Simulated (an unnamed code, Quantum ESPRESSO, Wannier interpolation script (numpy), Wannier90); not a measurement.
# Do two codes agree on the Hall response of free-standing square Cr monolayer, spacing 2.432 A?, part 2 of 2

Aim: run one cell of free-standing square Cr monolayer, spacing 2.432 A through two programs and see how far the Hall conductivities agree, and at what cost.

unnamed code, and Quantum ESPRESSO with Wannier90; PBEsol, plane waves, spinors with spin–orbit coupling; Wannier interpolation.

So far. Step 4 (Interpolation on dense meshes): On the meshes from coarse to fine the spin Hall component z:xy at 300 K reads 0.032, 0.036 and 0.037 (hbar/e) e²/h. The value is small, and the last step changes it by about 0.001. Step 5 (Self-consistent run, Quantum ESPRESSO): The run ends ferromagnetic, in the typed pattern.

**7. Overlaps, projections and spin matrices**

Level of this step: PBEsol plane-wave DFT on spinors with spin-orbit coupling, PseudoDojo norm-conserving fully relativistic potentials; Wannier functions (Quantum ESPRESSO).

Overlaps between neighbouring points give spreads and the position operator; the spin matrices serve the spin current.

Contents of pw2wan.in:

```
&inputpp
  outdir = './tmp', prefix = 'w', seedname = 'w'
  write_mmn = .true., write_amn = .true., write_spn = .true., spn_formatted = .true.
/
```

Command:

```sh
$ OMP_NUM_THREADS=1 mpirun -n 2 pw2wannier90.x -in pw2wan.in > pw2wannier90.out
```

Output:

```text
[excerpt: banner, timings and solver notes left out]
[banner, memory and clock lines left out]
     Reading nscf_save data
     ./tmp/w.save/
     IMPORTANT: XC functional enforced from input :
     Exchange-correlation= PBESOL
                           (   1   4  10   8   0   0   0)
     Any further DFT definition will be discarded
     Please, verify this is what you really want
     Reading collected, re-writing distributed wavefunctions
      Spin CASE ( non-collinear )
  Wannier mode is: standalone
  -----------------
  *** Reading nnkp
  -----------------
[...]
0.000000    0.000000    2.878289  1  1  1    1.000000
[... cut ...]
  *** Compute  A projections
  Number of local k points =       36
  AMN calculated
  ---------------
  *** Compute  M
  ---------------
  Number of local k points =       36
  MMN calculated
  ------------------
  *** Compute  Spin
  ------------------
  Number of local k points =       36
  SPIN calculated
  *** Orbital terms are not computed
  *** SHC terms are not computed
  ----------------
  *** Write bands
  ----------------
  *** Plot info is not printed
  *** Parity info is not printed
  ------------
  *** Stop pp
  ------------
     Internal routines:
     Internal routines:
```

**8. Wannier90**

The subspace is chosen for smoothness across the zone with the frozen states kept; with no localisation steps the functions are the projections of the trial orbitals on that subspace.

Contents of w.win:

```
num_wann = 18
num_bands = 81
exclude_bands = 1-8
dis_win_max = 27.64
dis_froz_max = 2.0
dis_num_iter = 40
dis_conv_tol = 1e-7
dis_mix_ratio = 0.8
num_iter = 0
conv_tol = 1e-6
conv_window = 4
num_print_cycles = 50
guiding_centres = true
spinors = true
spn_formatted = true
write_u_matrices = true
begin projections
f=0.000000,0.000000,0.500000:s;p;d
end projections
begin unit_cell_cart
ang
 2.43200000 0.00000000 0.00000000
 0.00000000 2.43200000 0.00000000
 0.00000000 0.00000000 14.00000000
end unit_cell_cart
begin atoms_frac
Cr 0.00000000 0.00000000 0.50000000
end atoms_frac
mp_grid = 6 6 1
begin kpoints
 0.0000000000 0.0000000000 0.0000000000
 0.0000000000 0.1666666667 0.0000000000
 0.0000000000 0.3333333333 0.0000000000
 ... (the rest of the uniform mesh)
end kpoints
```

Command:

```sh
$ OMP_NUM_THREADS=1 mpirun -n 2 wannier90.x w > wannier90.out
```

Output:

```text
[excerpt: banners, tables of k-points and intermediate centres left out]
                                    SYSTEM
                                    ------
                              Lattice Vectors (Ang)
                    a_1     2.432000   0.000000   0.000000
                    a_2     0.000000   2.432000   0.000000
                    a_3     0.000000   0.000000  14.000000
                   Unit Cell Volume:      82.80474  (Ang^3)
                        Reciprocal-Space Vectors (Ang^-1)
                    b_1     2.583547   0.000000   0.000000
[...]
 All done: wannier90 exiting
```

Wannier90's subspace iteration was stopped at its cap, which is common practice; the check of the interpolation is the first test of the model.

This step gave:

| Item | Value |
| --- | --- |
| gauge-invariant spread | 17.76 Å² |
| diagonal spread | 0.08989 Å² |
| off-diagonal spread | 10.62 Å² |
| total spread | 28.47 Å² |

Interpolated by postw90 (geninterp) along a path through the zone, the model misses the run's bands near the Fermi energy by 27 meV r.m.s. (155 meV at most).

**9. Berry-phase sums**

The same sums are made on Wannier90's model.

A script takes Wannier90's subspace and gauge as they are, with no iterations of its own, and reads the exact spin matrices. Pairs of states closer than 0.02 eV are damped in the spin and orbital sums (the key broadening serves the optics alone). Meshes are rounded to multiples of the Wannier mesh, and the results are averaged over the point group, which imposes its zeros and equalities. The key l_leaves_out drops the listed p shells from the orbital operator. The cell holds 14.0 Å along the normal, vacuum included. Logs give S/cm of that cell; tables and results give the sheet's conductance, and components with a current or field along the normal have no meaning. The axis is that of the majority spin, which the programs print as a positive magnetization.

Contents of berry.in:

```
seed = w
model = wannier90
reduce_mesh = true
fermi_energy = -0.99907
temperature = 300
threads = 2
electrons = 6
moments = 0.000 0.000 1.919
meshes = 66 66 1  144 144 1  216 216 1
outer_window = -6.55 27.64
frozen_window = -6.55 2.0
l_leaves_out = 2  # p shells of the metals
broadening = 0.2
plane = -0.5 -0.5 -0.0  1 0 0  0 1 0
plane_points = 61
node_window = 0.2
node_mesh = 14
```

Command:

```sh
$ python berry.py berry.in
```

Output:

```text
Wannier interpolation of Berry-phase quantities

 bands 81, functions 18, k-points 36 (6 6 1), neighbours 6
 states in the outer window: 48 to 80; frozen: 9 to 13
 subspace: Omega_I = 17.7594 A^2 [...]; least singular value of the projections 7.20e-04; [...]; share on the trial orbitals 0.9691
 total spread 28.4689 A^2
   n      centre (A)                     spread (A^2)
   1    0.0000    0.0000    7.0000     2.2192
   2    0.0000    0.0000    7.0000     2.2927
   3    0.0000    0.0000    7.0000     2.8462
   4    0.0000    0.0000    7.0000     2.5440
   5    0.0000    0.0000    6.9999     2.6965
   6    0.0000    0.0000    7.0000     3.0370
[...]
sums are averaged over 16 operations of the point group (8 with time reversal)
 Fermi level of the model for 6 electrons at 300 K: -1.0424 eV (-43 meV from the typed one)
 model ready after 1 s

 anomalous Hall conductivity at the Fermi level (S/cm)
   mesh            T = 0: yz          zx          xy    |  T: yz          zx          xy       seconds   points summed
   66   66    1          0.0         0.0       -74.1  |         0.0         0.0       -58.5       1.2      4356
  144  144    1          0.0         0.0       -65.0  |         0.0         0.0       -60.4       0.9      3276
  216  216    1          0.0         0.0       -75.1  |         0.0         0.0       -58.0       1.8      6840
 mesh 66 66 1: spin Hall z:xy x:yz y:zx       2.8       0.8     -29.8; orbital     924.2    -211.6      61.7; Nernst   0.000   0.000  -0.134
 mesh 144 144 1: spin Hall z:xy x:yz y:zx       3.1       0.8     -28.7; orbital     922.8    -211.5      61.8; Nernst   0.000   0.000  -0.088
 mesh 216 216 1: spin Hall z:xy x:yz y:zx       3.6       0.8     -29.6; orbital     923.3    -211.6      61.7; Nernst   0.000   0.000  -0.158
 largest part removed by the averaging on the shifted mesh 66 66 1 (noise of model and mesh): ahc 0, shc 0, ohc 5

 at the Fermi level, T = 300 K: states below 6.000, density of states 2.055 /eV a cell
 anomalous Nernst conductivity yz zx xy (A/(m K)):     0.000     0.000    -0.158
 plasma energies xx yy zz (eV):    3.607    3.607    0.000
 spin moment of the model (muB):    0.000    0.000    2.420
 orbital moment about the atoms (muB):   0.0000   0.0000  -0.0082
 spin Hall conductivity ((hbar/e) S/cm); rows current, columns field
   x         0.0        0.0        0.0
             0.0        0.0        0.8
             0.0       29.6        0.0
   y         0.0        0.0       -0.8
             0.0        0.0        0.0
           -29.6        0.0        0.0
   z         0.0        3.6        0.0
            -3.6        0.0        0.0
             0.0        0.0        0.0
 orbital (atom-centred) Hall conductivity ((hbar/e) S/cm); rows current, columns field
   x         0.0        0.0        0.0
             0.0        0.0     -211.6
             0.0      -61.7        0.0
   y         0.0        0.0      211.6
             0.0        0.0        0.0
            61.7        0.0        0.0
   z         0.0      923.3        0.0
          -923.3        0.0        0.0
             0.0        0.0        0.0
[...]
curvature map on 61 x 61 points: largest |Omega| x y z (A^2)        0.0        0.1       25.0

 touching points of neighbouring bands within 0.2 eV: 7 found (0 s; the search isn't exhaustive)
    k (fractional)              lower band  E-EF (eV)  Chern number
   0.1389  -0.2577   0.0000        7       0.138 line or unresolved
  -0.3138   0.1738   0.0000        6      -0.070 line or unresolved
   0.1713  -0.3095   0.0000        6      -0.055 line or unresolved
  -0.2810  -0.1528   0.0000        6       0.045 line or unresolved
  -0.1509  -0.2798   0.0000        6       0.048 line or unresolved
   0.1711   0.3091   0.0000        6      -0.054 line or unresolved
   0.2979   0.1644   0.0000        6      -0.016 line or unresolved

 done after 6 s
```

Run time: 6.5 s. Hardware: 2 threads; peak memory 0.16 GiB; 11 s of CPU time.

Counting electrons on the dense mesh moves the Fermi energy by -43 meV from the typed one; the mesh and smearing of the self-consistent run and the miss of the model all enter. All sums of the script use the moved value.

The model follows the run's bands within 1.5 eV of the Fermi energy to 27 meV r.m.s. and 155 meV at worst, inside the 50 and 400 meV that were set as limits.

On the meshes from coarse to fine the Hall conductance at 300 K reads -0.212, -0.218 and -0.210 e²/h. The last step changes it by about 4 %.

On the meshes from coarse to fine the spin Hall component z:xy at 300 K reads 0.010, 0.011 and 0.013 (hbar/e) e²/h. The value is small, and the last step changes it by about 0.002.

**10. Side by side**

Potentials: norm-conserving in the unnamed code, norm-conserving in Quantum ESPRESSO (the same PseudoDojo files). Cutoffs 1020 and 1088.5 eV, self-consistent meshes 9×9×1 and 9×9×1, smearing 0.05 and 0.05 eV.

```
                                              quantity  unnamed  Quantum ESPRESSO
                          Hall conductivity, xy (e²/h)   -0.212             -0.21
                spin Hall conductivity ((hbar/e) e²/h)    0.037             0.013
miss along the path near the Fermi energy, r.m.s. (eV)  0.02476            0.0269
```

The runs together. Table of anomalous Hall conductivity by shift of the Fermi energy, zero at the neutral filling:

```
shift of the Fermi energy (eV)  unnamed (e²/h)  Quantum ESPRESSO (e²/h)
                         -1.50           0.74                    0.748
                         -1.40          0.346                    0.342
                         -1.35           0.23                    0.226
                         -1.25          0.134                    0.098
                         -1.20          0.113                    0.078
                         -1.10          0.109                    0.115
                         -1.00          0.262                    0.275
                         -0.95           0.33                    0.318
                         -0.85          0.429                    0.305
                         -0.75           1.02                    0.401
                         -0.70           1.07                    0.713
                         -0.60          0.551                    0.624
                         -0.55           0.59                    0.522
                         -0.45          0.272                    0.107
                         -0.35         -0.178                   -0.344
                         -0.30         -0.407                   -0.666
                         -0.20         -0.924                    -1.11
                         -0.10         -0.257                   -0.288
                         -0.05         -0.206                   -0.233
                          0.00         -0.212                    -0.21
                          0.05         -0.246                   -0.142
                          0.10         -0.688                   -0.367
                          0.20          -1.04                    -1.21
                          0.30          -0.51                   -0.648
                          0.35         -0.603                   -0.688
                          0.45         -0.281                   -0.242
                          0.55         -0.281                   -0.254
                          0.60         -0.403                    -0.33
                          0.70         -0.301                    -0.19
                          0.75          -0.01                    0.085
                          0.85          0.102                    0.072
                          0.95           -0.1                   -0.041
                          1.00         -0.106                   -0.029
                          1.10         -0.087                    0.001
                          1.20         -0.071                    0.031
                          1.25         -0.069                    -0.01
                          1.35         -0.046                   -0.082
                          1.40          -0.03                   -0.077
                          1.50          0.074                   -0.111
```

**11. Size in conductance quanta**

The log gives -58.0 S/cm for a cell 14.00 Å high. A sheet's conductance is that value times the height: -58.0 S/cm × 14.00×10⁻⁸ cm = -0.813×10⁻⁵ S. One quantum is e²/h = 3.874×10⁻⁵ S, so the sheet carries -0.210 e²/h, whatever the vacuum.

**12. Outcome**

- Hall conductivity, xy, the unnamed code: -0.212 e²/h
- Hall conductivity, xy, Quantum ESPRESSO: -0.21 e²/h
- spin Hall conductivity, the unnamed code: 0.037 (hbar/e) e²/h
- spin Hall conductivity, Quantum ESPRESSO: 0.013 (hbar/e) e²/h

**Reading.** The Hall conductivities, -0.212 and -0.21, differ by 0.94 % of the larger, which lies inside the last mesh step of the sums (0.0085), so no difference between the programs is shown. At the Fermi energy the spin Hall values are small in both programs, 0.037 and 0.013. In doubt for the unnamed code: the Hall value (on a common mesh another Wannier model of this state gives -0.411 against -0.21 for one component). A shift of the Fermi energy by ±0.1 eV moves the largest component of the unnamed-code model between -0.688 and -0.206 e²/h, so doping, disorder or another functional can change it much. Over the scan the two curves (xy) lie furthest apart at a shift of -0.75 eV (1.02 against 0.401), which is 45 % of the larger curve's peak. Both models are summed by one script on like meshes, so this tests the states and the Wannier functions, not the sum. The spin operators differ too: projected for the unnamed code, exact for Quantum ESPRESSO. From the self-consistent run with spin–orbit coupling to the sums, without any relaxation, topology or separate path step: 7.6 core-minutes on shared hosts (the first). The self-consistent runs give net moments of 2.43 and 2.43 μB a cell. In the results only the spin Hall component with the spin along the moments is given; where spin–orbit splittings are small, it also hangs on the damping of close pairs (0.02 eV here). Only the intrinsic part is computed; wherever there are carriers, scattering adds side-jump and skew parts of either sign. The typed magnetic state was kept; it was not shown to be the lowest, and a real sample may order otherwise. The atoms were not relaxed.

[Logs and program files are shortened in this print: banners, set-up blocks, solver, clock and traceback lines can be left out without a mark of their own.]

[Logs are printed without paths, hosts, clocks, repeated set-up lines and the standing remarks that a program may print on its own settings, such as how far it seeks lower states.]

[Hosts, paths, dates, database ids (printed as entryN), source tags and the programs' standing remarks are cut or masked in the printed files.]

[Where a cell is said to come from a database of computed structures, the database is the Materials Project.]

[Lattice constants of own cells that a recipe calls measured were typed without a cited source.]

[This study's Quantum ESPRESSO runs used version 7.5.]
